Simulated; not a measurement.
## LuH2 (Fm-3m): phonon-mediated transition temperature

Aim: the phonon-mediated transition temperature of LuH2 (Fm-3m) at ambient pressure, over a range of μ*. The cell shown first is a relaxed one, from steps not shown here.

Calculated with an electronic-structure code; DFT PBEsol, scalar-relativistic, plane waves, PAW.

## (1) The cell after earlier relaxation steps

The structure is cubic, space group Fm-3m (No. 225). The conventional cell has a = 4.958 Å, b = 4.958 Å, c = 4.958 Å, α = 90.00°, β = 90.00°, γ = 90.00°. Nearest to Lu lie 8 H at 2.15 Å. Nearest to H lie 4 Lu at 2.15 Å. Farther neighbours are not listed.

Coordinates:

```cif
data_structure
_symmetry_space_group_name_H-M 'P 1'
_symmetry_Int_Tables_number 1
_cell_length_a 3.5062
_cell_length_b 3.5062
_cell_length_c 3.5062
_cell_angle_alpha 60.000
_cell_angle_beta 60.000
_cell_angle_gamma 60.000
_cell_volume 30.48
loop_
_atom_site_label
_atom_site_type_symbol
_atom_site_fract_x
_atom_site_fract_y
_atom_site_fract_z
_atom_site_occupancy
Lu1 Lu 0.00000 0.00000 0.00000 1
H2 H 0.25000 0.25000 0.25000 1
H3 H 0.75000 0.75000 0.75000 1
```

## (2) Resistivity: q 2×2×2, k 8×8×8, scattering 12×12×12

The run that gives the couplings also evaluates McMillan's and Allen and Dynes's formulas and, where asked, the Eliashberg equations, over a range of μ*.

Input file input.yaml:

```yaml
crystal:
  lattice:
    - [0.0, 2.4792260564, 2.4792260564]
    - [2.4792260564, 0.0, 2.4792260564]
    - [2.4792260564, 2.4792260564, 0.0]
  atoms:
    - { symbol: Lu, position: [0.0, 0.0, 0.0] }
    - { symbol: H, position: [0.25, 0.25, 0.25] }
    - { symbol: H, position: [0.75, 0.75, 0.75] }
kpoints:
  mp_grid: { grid: [8, 8, 8] }
hamiltonian:
  xc: pbesol
scf:
  occupations: { method: methfessel_paxton, width: 0.2 }
output:
  eigenvalues: true
phonons:
  method: dfpt
  qmesh: [2, 2, 2]
  temperatures: { t_max: 1000, t_step: 50 }
  qpath:
    path:
      - [[0.0, 0.0, 0.0], [0.5, 0.0, 0.5], [0.625, 0.25, 0.625]]
      - [[0.375, 0.375, 0.75], [0.0, 0.0, 0.0], [0.5, 0.5, 0.5], [0.5, 0.25, 0.75], [0.5, 0.0, 0.5]]
    npoints: 10
  electrical_resistivity:
    mesh: [12, 12, 12]
    temperatures: [20.0, 50.0, 80.0, 100.0, 150.0, 200.0, 273.0, 300.0, 400.0, 500.0, 600.0, 800.0]
  superconductivity: { mesh: [12, 12, 12] }
```

Run with:

```console
> dft run input.yaml --threads 8 --pin off --max-ram 16384MiB --backend cpu --events-out ev --progress --plain --runs-dir out
```

Numbers of over 12 decimals in the logs are rounded to 6 here.

What it wrote:

```text
Engine: dft, aarch64-unknown-linux-gnu
Pseudopotentials: kind: paw
Pseudopotential: Lu, paw, valence charge 25, recommended cutoff 420 eV (normal), Lu.paw
Pseudopotential: H, paw, valence charge 1, recommended cutoff 420 eV (normal), H.paw
Functional definition: PBEsol
  exchange = pbesol_x
  correlation = pbesol_c
Crystal: 3 atoms, lattice volume = 30.477 Å³
Basis set: ecut = 420 eV, 609 PW (Γ), exchange–correlation on 48×48×48 points (8 copies of the dense FFT grid, shifted against one another)
Bands: 18, of which v1, the nominal top of the filled ones, is band 14 counted from 1 (13 counted from 0)
Symmetry: 48 space group operations
k-points: 29 of 512
Non-local potential: Lu, projectors of the file, l = 0: 3, l = 1: 2, l = 2: 2, l = 3: 3
Non-local potential: H, projectors of the file, l = 0: 2, l = 1: 1
PAW form: soft (Blöchl's): semilocal exchange-correlation on the pseudo side does not see the compensation charge
PAW frozen core: Lu, regenerated for the run's functional, and the local potential with it (the file was generated under x = pbe(κ = 0.804, μ = 0.219515), c = pbe(β = 0.066725))
PAW one-centre angular grid: Lu, 590 points (default); XC on 64 Gauss nodes
PAW one-centre angular grid: H, 110 points (default); XC on 64 Gauss nodes
Initial density: superposition of atomic densities (neutral atoms: chi_scale 0, normalization atom), corrected by the library's trained network
Initial wavefunctions: pseudopotential atomic-orbital guess
Functional: x = pbesol(κ = 0.804, μ = 0.123457), c = pbesol(β = 0.046)
SCF iter   1: F=—  HF=-14644.947180 eV  |F-HF|=—  |Δ(HF+E_count)|=         —  Δρ=7.25e-3  dr2=1.02e-2  ethr=1.77e-3  ⟨swp⟩=5.3  Hψ=2929  notcnv=0
preconditioner: auto → none  [insulator: Δε(μ)=0.258 eV  Ē_g=14.387 eV  σ=0.200 eV  W_gap=0.64  n_scr=14 (ndim 8)  ℏωp=33.6 eV  f_vac=0.000  D(μ)=1.14/eV (n_scr^D=14)  ε∞_Penn≈6.5]
SCF iter   2: F=—  HF=-14644.942216 eV  |F-HF|=—  |Δ(HF+E_count)|=   4.96e-3  S|Δr|=    0.00e0  Δρ=2.47e-3  dr2=1.01e-3  ethr=3.76e-5  ⟨swp⟩=2.1  Hψ=1176  notcnv=0
SCF iter   3: F=—  HF=-14644.942068 eV  |F-HF|=—  |Δ(HF+E_count)|=   1.48e-4  S|Δr|=    0.00e0  Δρ=4.87e-4  dr2=6.29e-5  ethr=3.74e-6  ⟨swp⟩=2.0  Hψ=819  notcnv=0
SCF iter   4: F=—  HF=-14644.942023 eV  |F-HF|=—  |Δ(HF+E_count)|=   4.49e-5  S|Δr|=    0.00e0  Δρ=2.58e-4  dr2=8.12e-6  ethr=2.33e-7  ⟨swp⟩=3.3  Hψ=1202  notcnv=0
SCF iter   5: F=—  HF=-14644.942017 eV  |F-HF|=—  |Δ(HF+E_count)|=   5.74e-6  S|Δr|=    0.00e0  Δρ=8.08e-5  dr2=8.61e-7  ethr=3.01e-8  ⟨swp⟩=2.6  Hψ=999  notcnv=0
SCF iter   6: F=—  HF=-14644.942017 eV  |F-HF|=—  |Δ(HF+E_count)|=   2.93e-7  S|Δr|=    0.00e0  Δρ=1.32e-5  dr2=2.15e-8  ethr=3.19e-9  ⟨swp⟩=2.4  Hψ=834  notcnv=0
SCF iter   7: F=—  HF=-14644.942017 eV  |F-HF|=—  |Δ(HF+E_count)|=   8.24e-9  S|Δr|=    0.00e0  Δρ=2.37e-6  dr2=5.55e-10  ethr=7.98e-11  ⟨swp⟩=2.3  Hψ=833  notcnv=0
SCF iter   8: F=-14644.942017 eV  HF=-14644.942017 eV  |F-HF|=0.00e0  |Δ(HF+E_count)|=  1.49e-10  S|Δr|=    0.00e0  Δρ=1.26e-7  dr2=2.61e-12  ethr=1.00e-12  ⟨swp⟩=9.2  Hψ=4093  notcnv=0
SCF 1 converged in 8 iterations: F = -14644.942017 eV  dr2 = 2.61e-12
  greatest PAW one-centre occupation: 0.998 electrons in one spin orbital (limit 2), on the Lu atom at site 0 (counted from 0), in its partial waves of l = 0
phonons: the bands overlap, so this run is a metal and interpolates without the dipole-dipole term. If the crystal is really an insulator or semiconductor, its LO-TO splitting is missing
NSCF: frozen V_eff on 29 k-points
WARN: eigensolver did not converge in 2 slots of this pass, the one above among them; of largest residual over every band (k=27): 1 band(s) unlocked (lowest unlocked band 17, counted from 0; max residual 5.76e-4 eV among the unlocked bands, 5.76e-4 eV over every band); of lowest unlocked band (k=13): band 17
NSCF: frozen V_eff on 59 k-points
DFPT response loops at q = (0, 0, 0) (fractional): preconditioner auto → Kerker (q_TF=auto, 2.674 Å⁻¹) (partly filled bands, converged f_vac=0.000); β = 1.00, the filter's whole step (`scf.mixing.beta` (0.50) is not read by the response loops under this deck's `scf.mixing.preconditioner`; to damp them name `kerker` or `kerker_dos`, under which they read `scf.mixing.beta`, and type it under 1.00, their step now; both keys bind the ground state too); Broyden in place of MSR1
NSCF: frozen V_eff on 300 k-points
DFPT response loops at q = (0, 0, -0.5) (fractional): mixed as the last ones told, above
NSCF: frozen V_eff on 190 k-points
DFPT response loops at q = (0, -0.5, -0.5) (fractional): mixed as the last ones told, above
SCF iter   1: F=—  HF=-14644.947180 eV  |F-HF|=—  |Δ(HF+E_count)|=         —  Δρ=7.25e-3  dr2=1.02e-2  ethr=1.77e-3  ⟨swp⟩=5.3  Hψ=2929  notcnv=0
SCF iter   2: F=—  HF=-14644.942216 eV  |F-HF|=—  |Δ(HF+E_count)|=   4.96e-3  S|Δr|=    0.00e0  Δρ=2.47e-3  dr2=1.01e-3  ethr=3.76e-5  ⟨swp⟩=2.1  Hψ=1176  notcnv=0
SCF iter   3: F=—  HF=-14644.942068 eV  |F-HF|=—  |Δ(HF+E_count)|=   1.48e-4  S|Δr|=    0.00e0  Δρ=4.87e-4  dr2=6.29e-5  ethr=3.74e-6  ⟨swp⟩=2.0  Hψ=819  notcnv=0
SCF iter   4: F=—  HF=-14644.942023 eV  |F-HF|=—  |Δ(HF+E_count)|=   4.49e-5  S|Δr|=    0.00e0  Δρ=2.58e-4  dr2=8.12e-6  ethr=2.33e-7  ⟨swp⟩=3.3  Hψ=1202  notcnv=0
SCF iter   5: F=—  HF=-14644.942017 eV  |F-HF|=—  |Δ(HF+E_count)|=   5.74e-6  S|Δr|=    0.00e0  Δρ=8.08e-5  dr2=8.61e-7  ethr=3.01e-8  ⟨swp⟩=2.6  Hψ=999  notcnv=0
SCF iter   6: F=—  HF=-14644.942017 eV  |F-HF|=—  |Δ(HF+E_count)|=   2.93e-7  S|Δr|=    0.00e0  Δρ=1.32e-5  dr2=2.15e-8  ethr=3.19e-9  ⟨swp⟩=2.4  Hψ=834  notcnv=0
SCF iter   7: F=—  HF=-14644.942017 eV  |F-HF|=—  |Δ(HF+E_count)|=   8.24e-9  S|Δr|=    0.00e0  Δρ=2.37e-6  dr2=5.55e-10  ethr=7.98e-11  ⟨swp⟩=2.3  Hψ=833  notcnv=0
SCF iter   8: F=-14644.942017 eV  HF=-14644.942017 eV  |F-HF|=3.64e-12  |Δ(HF+E_count)|=  1.49e-10  S|Δr|=    0.00e0  Δρ=1.26e-7  dr2=2.61e-12  ethr=1.00e-12  ⟨swp⟩=3.8  Hψ=2468  notcnv=0
SCF 2 converged in 8 iterations: F = -14644.942017 eV  dr2 = 2.61e-12
NSCF: frozen V_eff on 72 k-points
SCF converged after 8 iterations
Stability not checked: this state was not tested for a lower state beside it, because cold or Methfessel-Paxton smearing, or corrected tetrahedra, fill the levels in a way that the test cannot read (fill_not_monotonic; see scf.lower_state_search)
Free energy (F): -14644.942017 eV
Harris-Foulkes:  -14644.942017 eV  (|F-HF|=0.00e0)
Internal energy: -14644.936841 eV  (E = F + TS)
E sigma→0 (E₀):  -14644.940723 eV
Entropy (-TS):   -0.005177 eV (-1.726 meV/atom)
Fermi energy:    13.814046 eV
--- Per-component energies (eV) ---
  E_band       = 11.975156
  E_kinetic    = 450.356496
  E_local      = -6700.430083  (includes V_loc(G=0)·N_el)
  E_nonlocal   = 583.038131
  E_hartree    = 2807.090252
  E_xc         = -236.515819
  E_vxc        = -283.680995  (∫ρ·V_xc dr)
  E_paw        = -7255.893453  (= ΣΔE_a)
  E_vpaw       = 348.513472  (= ΣTr[D̂ρ^β])
  E_aug_tail   = -0.002455  (compensation charges beyond the density's cutoff)
  E_ewald      = -4293.772077
  E_core_change = 1.192168  (= ΣΔE_core)
  E_smearing   = -0.005177  (= −TS)
  E_closure    = -0.000000  (closes the sum)
  Σ components = -14644.942017   (vs F -14644.942017, Δ=0.00e0)
--- Band table (eV; the first three rows and the last of 29) ---
  k-point 0: bands = [... 10 lower, 9.1084, 9.1084, 13.4849, 15.2124, 15.2124, 15.2124, 18.1861, 18.1861]
  k-point 1: bands = [... 10 lower, 9.0952, 9.1088, 12.1276, 15.4113, 15.4113, 17.0007, 17.9596, 17.9596]
  k-point 2: bands = [... 10 lower, 9.0726, 9.1098, 10.7657, 15.6267, 15.6267, 17.9983, 17.9983, 18.9904]
  k-point 28: bands = [... 10 lower, 9.0711, 9.4081, 9.4081, 12.6615, 15.6235, 20.1288, 20.5825, 20.5825]
--- Phonons (Γ-DFPT): 2 representative perturbations + reference (Σ response iterations 9) ---
  ASR residual: 1.104e-4 → 0.000e0 eV/Å²; symmetrization residual: 3.071e-9 eV/Å²
  ASR residual per site (eV/Å²): 1.10e-4 4.92e-5 4.92e-5
  Γ frequencies (cm⁻¹): 0.00 0.00 0.00 992.57 992.57 992.57 1182.67 1182.67 1182.67
--- Phonons (arbitrary-q DFPT): 3 irreducible q on the 2×2×2 mesh ---
  q = [0.0000, 0.0000, 0.0000] (star 1, of the zone-centre solve; hermiticity 8.51e-10, symmetrization 1.67e-12): -0.00 -0.00 -0.00 992.57 992.57 992.57 1182.67 1182.67 1182.67
  q = [0.0000, 0.0000, -0.5000] (star 4, 2 solved perturbations on 150 of 512 k-point pairs; hermiticity 4.70e-7, symmetrization 2.35e-7): 86.58 86.58 118.00 1024.18 1024.18 1032.16 1135.37 1135.37 1147.09
  q = [0.0000, -0.5000, -0.5000] (star 3, 4 solved perturbations in 308 linear systems a pass and spin channel, the states on 95 of 512 k-point pairs; hermiticity 1.14e-8, symmetrization 2.00e-10): 114.31 114.31 161.96 1022.78 1080.81 1080.81 1104.87 1104.87 1172.40
  sum rule: each row above includes the acoustic sum rule's correction from the zone centre's row sums; it moved no ω² by more than (3.64 cm⁻¹)²
  mesh force constants: q→R imaginary residual 1.40e-17; ASR residual 1.104e-4 → 0.000e0 eV/Å²; symmetrization residual 4.441e-15 eV/Å²
  interpolated dispersion: 62 rows × 9 modes
  density of states and harmonic sums: on the 22×22×22 q-mesh, interpolated from the force constants of a 2×2×2 supercell (no non-analytic term)
  largest difference from the sums on the solved wave vectors: F 7.26e-2 eV, S 1.05e-4 and C_V 3.22e-5 eV/K
  zero-point energy: 0.424630 eV/cell   skipped modes (ω ≤ 0): 3   left out of the sums: 3.13e-5 of the cell's modes: C_V's classical limit lies that fraction below 3 k_B per atom; for a crystal, a wire or a layer, F and S can be off by more, and a phonons.interpolated_qmesh denser along its periods is the remedy for the sampling
--- Electrical resistivity: potentials and phonons of a 2×2×2 supercell ---
  scattering by harmonic phonons alone, with no dipole-dipole term; scattering by other electrons, impurities, surfaces and spin disorder is left out, and so is spin–orbit coupling
  the resistivity is that of a variational response, whose dependence on the energy is improved iteratively
  at the Fermi level of each mesh (of a tensor a third of its trace):
           mesh   spin    states/(eV spin)  plasma energy (eV)         λ      λ_tr    ħω_log (meV)
       12×12×12                     0.2893              5.1114    0.2580    0.3336          24.977
          6×6×6                     0.2832              5.0575    0.2523    0.3233          25.310
          3×3×3                     0.2832              4.8072    0.2118    0.3150          28.499
  resistivity on the deck's mesh, µΩ·cm:
     T (K)       trace/3  mesh converged            xx            yy            zz    lowest order   relaxation time
     20.00     7.0094e-3              no     7.0094e-3     7.0094e-3     7.0094e-3       1.7518e-2         9.1476e-3
     50.00     5.8832e-1             yes     5.8832e-1     5.8832e-1     5.8831e-1       8.3040e-1         5.4427e-1
     80.00      1.9416e0             yes      1.9416e0      1.9416e0      1.9416e0        2.1821e0          1.6236e0
    100.00      2.8690e0             yes      2.8690e0      2.8690e0      2.8690e0        3.0873e0          2.3551e0
    150.00      5.0238e0             yes      5.0238e0      5.0238e0      5.0238e0        5.2605e0          4.0776e0
    200.00      7.0789e0             yes      7.0789e0      7.0789e0      7.0789e0        7.3894e0          5.7364e0
    273.00      1.0162e1             yes      1.0162e1      1.0162e1      1.0162e1        1.0636e1          8.2464e0
    300.00      1.1359e1             yes      1.1359e1      1.1359e1      1.1359e1        1.1904e1          9.2267e0
    400.00      1.6052e1             yes      1.6052e1      1.6052e1      1.6052e1        1.6881e1          1.3099e1
    500.00      2.1023e1             yes      2.1023e1      2.1023e1      2.1023e1        2.2134e1          1.7231e1
    600.00      2.6114e1             yes      2.6114e1      2.6114e1      2.6114e1        2.7497e1          2.1477e1
    800.00      3.6349e1             yes      3.6349e1      3.6349e1      3.6349e1        3.8266e1          3.0033e1
  mean free path at 20 K (of a tensor a third of its trace): 22026 nm by what each carries, 19632 by the Fermi surface alone
  mean free path at 50 K (of a tensor a third of its trace): 290 nm by what each carries, 234 by the Fermi surface alone
  mean free path at 80 K (of a tensor a third of its trace): 77.7 nm by what each carries, 70.9 by the Fermi surface alone
  mean free path at 100 K (of a tensor a third of its trace): 50.3 nm by what each carries, 48.0 by the Fermi surface alone
  mean free path at 150 K (of a tensor a third of its trace): 27.8 nm by what each carries, 27.4 by the Fermi surface alone
  mean free path at 200 K (of a tensor a third of its trace): 19.7 nm by what each carries, 19.4 by the Fermi surface alone
  mean free path at 273 K (of a tensor a third of its trace): 13.7 nm by what each carries, 13.5 by the Fermi surface alone
  mean free path at 300 K (of a tensor a third of its trace): 12.3 nm by what each carries, 12.1 by the Fermi surface alone
  mean free path at 400 K (of a tensor a third of its trace): 8.72 nm by what each carries, 8.57 by the Fermi surface alone
  mean free path at 500 K (of a tensor a third of its trace): 6.67 nm by what each carries, 6.55 by the Fermi surface alone
  mean free path at 600 K (of a tensor a third of its trace): 5.37 nm by what each carries, 5.27 by the Fermi surface alone
  mean free path at 800 K (of a tensor a third of its trace): 3.86 nm by what each carries, 3.79 by the Fermi surface alone
  the resistivity times a path that all electrons share, by the Fermi surface of the deck's mesh alone (a third of the trace): 1.376e-15 Ω·m²
  not converged in the mesh (λ; λ_tr; the resistivity at 20 K by 2.96 %): between neighbouring meshes, the two finest first, λ moves by 2.18 % and 16.08 %, λ_tr by 3.09 % and 2.56 % and the resistivity by up to 2.96 % and 14.00 %; an estimate, no bound, puts it up to 2.4e-7 % above the Boltzmann equation's exact value after up to 5 iterations (at most 30 are made, fewer where the estimate is under 1.0e-6 % of each spin channel's own resistivity)
  vibrations of 8 cells: unjudged by the run; compare a larger repeat
  the changes of the potential over all sites missed a rigid shift's by 0.00 % (the site terms' by 0.01 %)
  between the force constants' wavevectors the phonons are obtained by Fourier interpolation alone: along a vector of fewer than three repeats the shortest translation of the supercell is 7.012 Å, and under 7.500 Å the phonon self-energy is left out by default: enlarge phonons.supercell (under dfpt, phonons.qmesh)
--- Superconductivity: potentials and phonons of a 2×2×2 supercell ---
           mesh         λ    ħω_log (meV)  μ* declared at (meV)
       12×12×12    0.2580          24.977               70.338
          6×6×6    0.2523          25.310               71.098
          3×3×3    0.2118          28.499               77.452
  λ by the species' shares of the modes' patterns: Lu 0.1914, H 0.0666
  with the Fermi level up to 146.6 meV (the hardest mode) off, states and modes as they are: density of states 0.2777 to 0.2967 /eV of one spin and cell, λ 0.2510 to 0.2606
  transition temperature on the deck's mesh (K), isotropic and anisotropic, restricted to the Fermi surface (FSR) and over the full bandwidth (FBW), and the last with the density of states resolved in a narrower window:
        μ*   McMillan   Allen–Dynes      iso. FSR      iso. FBW    aniso. FSR    aniso. FBW  narrow window
      0.08      0.088         0.089    none_found    none_found         0.104         0.105          0.104
      0.10      0.024         0.024    none_found    none_found    none_found    none_found     none_found
      0.12      0.004         0.004    none_found    none_found    none_found    none_found     none_found
      0.13      0.001         0.001    none_found    none_found    none_found    none_found     none_found
      0.14      0.000         0.000    none_found    none_found    none_found    none_found     none_found
      0.16      0.000         0.000    none_found    none_found    none_found    none_found     none_found
      0.20      0.000         0.000    none_found    none_found    none_found    none_found     none_found
  none_found: no transition down to 0.1 K
  isotope coefficients −∂ln Tc/∂ln M under μ* = 0.13, the force constants as they are, of the isotropic transitions restricted to the Fermi surface and over the full bandwidth: Lu - and -, H - and -
  not converged in the mesh (λ): between neighbouring meshes, the two finest first, λ moves by 2.18 % and 16.08 % and the anisotropic transition temperature over the full bandwidth at μ* = 0.13 by nothing (neither mesh has one) and nothing (neither mesh has one); converged means that the two finest part by at most 2.00 % and 5.00 %
  vibrations of 8 cells: unjudged by the run; compare a larger repeat
  the changes of the potential over all sites missed a rigid shift's by 0.00 % (the site terms' by 0.01 %)
  between the force constants' wavevectors the phonons are obtained by Fourier interpolation alone: along a vector of fewer than three repeats the shortest translation of the supercell is 7.012 Å, and under 7.500 Å the phonon self-energy is left out by default: enlarge phonons.supercell (under dfpt, phonons.qmesh)
```

Wall time 24 s (8 threads of Arm Neoverse N1, shared host); peak memory 0.57 GiB.

In the SCF lines HF is the Harris–Foulkes energy and dr2 the Hartree energy of the density residual, in eV; the loop may stop once dr2 is under the threshold and the program's other checks hold. Hψ counts applications of the Hamiltonian.

This step gave:

* volume per atom: 10.16 Å³/atom
* metallic on mesh: yes
* gap on the k-mesh: 0 eV
* zero point energy: 0.4246 eV/cell
* share of imaginary modes in the plain interpolation between solved wavevectors: 0
* highest frequency, solved or plainly interpolated: 1183 cm⁻¹
* Debye temperature (second moment): 1656 K
* resistivity at 300 K: 11.36 μΩ cm
* coupling constant λ: 0.258
* density of states at the Fermi level: 0.2893 states/eV a spin and cell
* log mean phonon energy ħω_log: 24.98 meV
* transport coupling constant λ_tr: 0.3336, 0.3336, 0.3336 (xx, yy, zz)
* Drude plasma energy: 5.111, 5.111, 5.111 eV (xx, yy, zz)
* resistivity times mean free path: 13.76, 13.76, 13.76 × 10⁻¹⁶ Ω m² (xx, yy, zz)
* second-moment phonon energy ħω₂: 70.34 meV

An empty cell: under 1 mK by a formula, or no transition down to the floor of the Eliashberg search. Transition temperatures:

```
  μ*  McMillan Tc (K)  Allen–Dynes Tc (K)  anisotropic Fermi-surface Tc (K)  anisotropic full bandwidth Tc (K)  anisotropic narrow window Tc (K)
0.08           0.0877              0.0886                             0.104                              0.105                             0.104
 0.1            0.024              0.0243                                 -                                  -                                 -
0.12          0.00398             0.00401                                 -                                  -                                 -
0.13          0.00121             0.00122                                 -                                  -                                 -
0.14                -                   -                                 -                                  -                                 -
0.16                -                   -                                 -                                  -                                 -
 0.2                -                   -                                 -                                  -                                 -
```

[end of part 1 of 2]

[Logs are printed without paths, hosts, clocks, repeated set-up lines and the standing remarks that a program may print on its own settings, such as how far it seeks lower states.]

[Hosts, paths, dates, database ids (printed as entryN), source tags and the programs' standing remarks are cut or masked in the printed files.]
